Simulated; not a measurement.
# B on W(110): change of the work function, part 2 of 2

How does B on the hollow site change the work function of W(110) as the layer fills?

Plane-wave DFT, PBE, built-in PAW.

So far, work function, upper face (eV): step 2 (the clean slab) 4.84; step 3 (37 atoms, coverage 0.111 ML, cell 3x3) 5.03; step 4 (17 atoms, coverage 0.25 ML, cell 2x2) 5.32.

### 5. The covered slab, k-mesh 6×6×1, coverage 0.5 ML

System of this step: BW8 (B/W(110)). The cell holds 18 atoms: 16 W and 2 B. Its edges and angles: a = 5.473 Å, b = 5.473 Å, c = 26.727 Å, α = 90.0°, β = 90.0°, γ = 70.5°. Vacuum lies along c.

Contents of input.yaml:

```yaml
crystal:
  lattice:
    - [4.468914857, -3.16, 0.0]
    - [4.468914857, 3.16, 0.0]
    - [0.0, 0.0, 26.7266380145]
  atoms:
    - { symbol: W, position: [0.0, 0.0, 0.3367426908] }
    - { symbol: W, position: [0.25, 0.25, 0.4203468249] }
    - { symbol: W, position: [0.0, 0.0, 0.5053681906] }
    - { symbol: W, position: [0.25, 0.25, 0.5873900628] }
    - { symbol: W, position: [0.0, 0.5, 0.3367426908] }
    - { symbol: W, position: [0.25, 0.75, 0.4203468249] }
    - { symbol: W, position: [0.0, 0.5, 0.5053681906] }
    - { symbol: W, position: [0.25, 0.75, 0.5873900628] }
    - { symbol: W, position: [0.5, 0.0, 0.3367426908] }
    - { symbol: W, position: [0.75, 0.25, 0.4203468249] }
    - { symbol: W, position: [0.5, 0.0, 0.5053681906] }
    - { symbol: W, position: [0.75, 0.25, 0.5873900628] }
    - { symbol: W, position: [0.5, 0.5, 0.3367426908] }
    - { symbol: W, position: [0.75, 0.75, 0.4203468249] }
    - { symbol: W, position: [0.5, 0.5, 0.5053681906] }
    - { symbol: W, position: [0.75, 0.75, 0.5873900628] }
    - { symbol: B, position: [0.42, 0.42, 0.6632573092] }
    - { symbol: B, position: [0.92, 0.42, 0.6632573092] }
kpoints:
  mp_grid: { grid: [6, 6, 1] }
hamiltonian:
  xc: pbe
scf:
  occupations: { method: fermi_dirac, width: 0.1 }
  convergence: { dr2_threshold: 1.0e-08 }
efield:
  axis: 3
  dipole_correction: true
  ramp_position: 0.97
  ramp_width: 0.06
relax:
  f_tol: 0.02
  max_steps: 60
  constraints: [{ sites: [0, 1, 4, 5, 8, 9, 12, 13] }]
output:
  dos: { projected: true, e_range: [-8, 4] }
  write_potential: true
  write_density: true
  volumetric_format: npy
  elf: true
```

Run with:

```sh
dft run input.yaml --threads 4 --pin off --max-ram 16384MiB --backend cpu --events-out ev --progress --plain --runs-dir out
```

It took 11 min on 4 threads of Arm Neoverse V1, shared host; peak memory 3.3 GiB; 41 min of CPU time.

Relaxation path:

| step | energy less that of the first step (eV) | largest force component (eV/Å) |
| --- | --- | --- |
| 1 | 0.0000 | 2.8023 |
| 2 | -1.5617 | 2.3333 |
| 3 | -2.4776 | 1.1579 |
| 4 | -3.0480 | 0.8467 |
| 5 | -3.3805 | 0.5555 |
| 6 | -3.5383 | 0.2193 |
| 7 | -3.5669 | 0.0296 |
| 8 | -3.5671 | 0.0133 |

Forces are held to the 2 operations that the run works with; a distortion that breaks them can't arise in this run.

The atoms that moved most (Å):

| atom | dx | dy | dz | length |
| --- | --- | --- | --- | --- |
| B17 | 0.715 | 0.000 | -0.665 | 0.977 |
| B18 | 0.715 | 0.000 | -0.665 | 0.977 |
| W12 | 0.053 | -0.076 | 0.058 | 0.110 |
| W4 | 0.053 | -0.076 | 0.058 | 0.110 |
| W8 | -0.052 | 0.075 | 0.058 | 0.109 |
| W16 | -0.052 | 0.075 | 0.058 | 0.109 |
| W11 | 0.000 | 0.000 | -0.031 | 0.031 |
| W3 | 0.000 | 0.000 | -0.031 | 0.031 |

The relaxed structure:

```xyz
18
Lattice="4.4689 -3.1600 0.0000 4.4689 3.1600 0.0000 0.0000 0.0000 26.7266" Properties=species:S:1:pos:R:3
W     0.0000    0.0000    9.0000
W     2.2345    0.0000   11.2345
W     0.0005   -0.0002   13.4762
W     2.2876   -0.0762   15.7572
W     2.2345    1.5800    9.0000
W     4.4689    1.5800   11.2345
W     2.2348    1.5799   13.5089
W     4.4165    1.6553   15.7572
W     2.2345   -1.5800    9.0000
W     4.4689   -1.5800   11.2345
W     2.2349   -1.5802   13.4762
W     4.5220   -1.6562   15.7572
W     4.4689    0.0000    9.0000
W     6.7034    0.0000   11.2345
W     4.4693   -0.0001   13.5089
W     6.6510    0.0753   15.7572
B     4.4692   -0.0005   17.0611
B     6.7037   -1.5805   17.0611
```

The relaxation took 8 steps and lowered the energy by 3.6 eV; the largest force on the free atoms ends at 0.013 eV/Å.

The covered face has 5.36 eV, +0.51 eV against the clean one; the bare back face has moved by -0.04 eV, a measure of how thin the slab is.

### 6. Adsorbate added, k-mesh 12×12×1, coverage 1 ML

System of this step: BW4 (B/W(110)). The cell holds 5 atoms: 4 W and 1 B. Its edges and angles: a = 2.737 Å, b = 2.737 Å, c = 26.727 Å, α = 90.0°, β = 90.0°, γ = 70.5°. Vacuum lies along c.

input.yaml, the sections that differ from step 5:

```yaml
crystal:
  lattice:
    - [2.2344574285, -1.58, 0.0]
    - [2.2344574285, 1.58, 0.0]
    - [0.0, 0.0, 26.7266380145]
  atoms:
    - { symbol: W, position: [0.0, 0.0, 0.3367426908] }
    - { symbol: W, position: [0.5, 0.5, 0.4203468249] }
    - { symbol: W, position: [0.0, 0.0, 0.5053681906] }
    - { symbol: W, position: [0.5, 0.5, 0.5873900628] }
    - { symbol: B, position: [0.84, 0.84, 0.6632573092] }
kpoints:
  mp_grid: { grid: [12, 12, 1] }
relax:
  f_tol: 0.02
  max_steps: 60
  constraints: [{ sites: [0, 1] }]
output:
  write_potential: true
  write_density: true
  volumetric_format: npy
# hamiltonian, scf, efield: as in step 5
```

It took 83 s on 4 threads; peak memory 0.59 GiB.

Relaxation path:

| step | energy less that of the first step (eV) | largest force component (eV/Å) |
| --- | --- | --- |
| 1 | 0.0000 | 2.3973 |
| 2 | -0.5603 | 1.0319 |
| 3 | -0.6971 | 0.3950 |
| 4 | -0.7719 | 0.4164 |
| 5 | -0.7638 | 0.7805 |
| 6 | -0.8101 | 0.3419 |
| 7 | -0.8465 | 0.2768 |
| 8 | -0.8808 | 0.1509 |
| 9 | -0.9034 | 0.0423 |
| 10 | -0.9047 | 0.0673 |
| 11 | -0.9056 | 0.0024 |

Relaxation step 5 was tried and not accepted.

Forces are held to the 2 operations that the run works with; a distortion that breaks them can't arise in this run.

The atoms that moved most (Å):

| atom | dx | dy | dz | length |
| --- | --- | --- | --- | --- |
| B5 | 0.715 | 0.000 | -0.548 | 0.901 |
| W4 | 0.000 | 0.000 | 0.082 | 0.082 |
| W3 | 0.000 | 0.000 | -0.013 | 0.013 |

Final coordinates:

```xyz
5
Lattice="2.2345 -1.5800 0.0000 2.2345 1.5800 0.0000 0.0000 0.0000 26.7266" Properties=species:S:1:pos:R:3
W     0.0000    0.0000    9.0000
W     2.2345    0.0000   11.2345
W    -0.0001    0.0000   13.4941
W     2.2344    0.0000   15.7815
B     4.4690    0.0000   17.1791
```

Running mean over 2.234 Å of the planar mean; the ramp of the sawtooth is left out. The electron's electrostatic potential energy less the Fermi level by z:

| z (Å) | electron's electrostatic potential energy less the Fermi level (eV) |
| --- | --- |
| 3.5 | 4.89 |
| 4.0 | 4.89 |
| 4.5 | 4.88 |
| 5.0 | 4.87 |
| 5.5 | 4.84 |
| 6.0 | 4.74 |
| 6.5 | 4.40 |
| 7.0 | 3.27 |
| 7.5 | -0.147 |
| 8.0 | -5.76 |
| 8.5 | -10.5 |
| 9.0 | -12.2 |
| 9.5 | -12.5 |
| 10.0 | -12.6 |
| 10.5 | -12.7 |
| 11.0 | -12.7 |
| 11.5 | -12.7 |
| 12.0 | -12.5 |
| 12.5 | -12.4 |
| 13.0 | -12.5 |
| 13.5 | -12.6 |
| 14.0 | -12.5 |
| 14.5 | -12.2 |
| 15.0 | -12.4 |
| 15.5 | -13.0 |
| 16.0 | -14.3 |
| 16.5 | -13.5 |
| 17.0 | -8.76 |
| 17.5 | -3.84 |
| 18.0 | -0.681 |
| 18.5 | 2.36 |
| 19.0 | 4.12 |
| 19.5 | 4.58 |
| 20.0 | 4.69 |
| 20.5 | 4.72 |
| 21.0 | 4.72 |
| 21.5 | 4.72 |
| 22.0 | 4.72 |
| 22.5 | 4.72 |
| 23.0 | 4.72 |
| 23.5 | 4.72 |

The relaxation took 11 steps and lowered the energy by 0.91 eV; the largest force on the free atoms ends at 0.0024 eV/Å.

The covered face has 4.72 eV, -0.12 eV against the clean one; the bare back face has moved by -0.01 eV, a measure of how thin the slab is.

### 7. Work function against coverage

This step: plane-wave DFT, PBE, built-in PAW; work function against coverage.

The runs are now put side by side.

Numbers from this step:

| Item | Value |
| --- | --- |
| work function of the clean face | 4.845 eV |
| largest change of the work function | 0.5150 eV |

Work function of the covered face against coverage:

| coverage (adsorbates/nm²) | work function of the covered face (eV) |
| --- | --- |
| 0.00 | 4.84 |
| 1.57 | 5.03 |
| 3.54 | 5.32 |
| 7.08 | 5.36 |
| 14.16 | 4.72 |

The dipole per adsorbate comes from the change of the cell's dipole. Coverage, by row:

| coverage (1/nm²) | coverage (ML) | work function (eV) | change (eV) | dipole per adsorbate, positive end outwards (debye) | mean height of the added atoms over the highest substrate atom (Å) |
| --- | --- | --- | --- | --- | --- |
| 1.573 | 0.1111 | 5.026 | 0.1812 | -0.316 | 1.158 |
| 3.541 | 0.25 | 5.324 | 0.4794 | -0.382 | 1.166 |
| 7.081 | 0.5 | 5.36 | 0.515 | -0.207 | 1.304 |
| 14.16 | 1 | 4.724 | -0.1208 | 0.02 | 1.398 |

### 8. Outcome

| Item | Value |
| --- | --- |
| work function of the clean face | 4.84 eV |
| work function at 0.11 ML | 5.03 eV |
| work function at 0.25 ML | 5.32 eV |
| work function at 0.5 ML | 5.36 eV |
| work function at 1 ML | 4.72 eV |
| dipole per adsorbate at 0.11 ML, positive end outwards | -0.32 D |

What this shows: B raises the work function of W(110) at the lowest coverage, by 0.18 eV: the adsorbate layer has its negative end outwards. The slab has 4 layers, at the tabulated experimental lattice constant, one starting site was run, and quantum-size effects of a slab this thin can reach one or two tenths of an eV.

[Logs are printed without paths, hosts, clocks, repeated set-up lines and the standing remarks that a program may print on its own settings, such as how far it seeks lower states.]

[Hosts, paths, dates, database ids (printed as entryN), source tags and the programs' standing remarks are cut or masked in the printed files.]

[Maps of the electrostatic potential energy from the program leave out the sawtooth potential of an applied field or a dipole correction, so their vacuum need not be flat; planar profiles and work functions include it.]
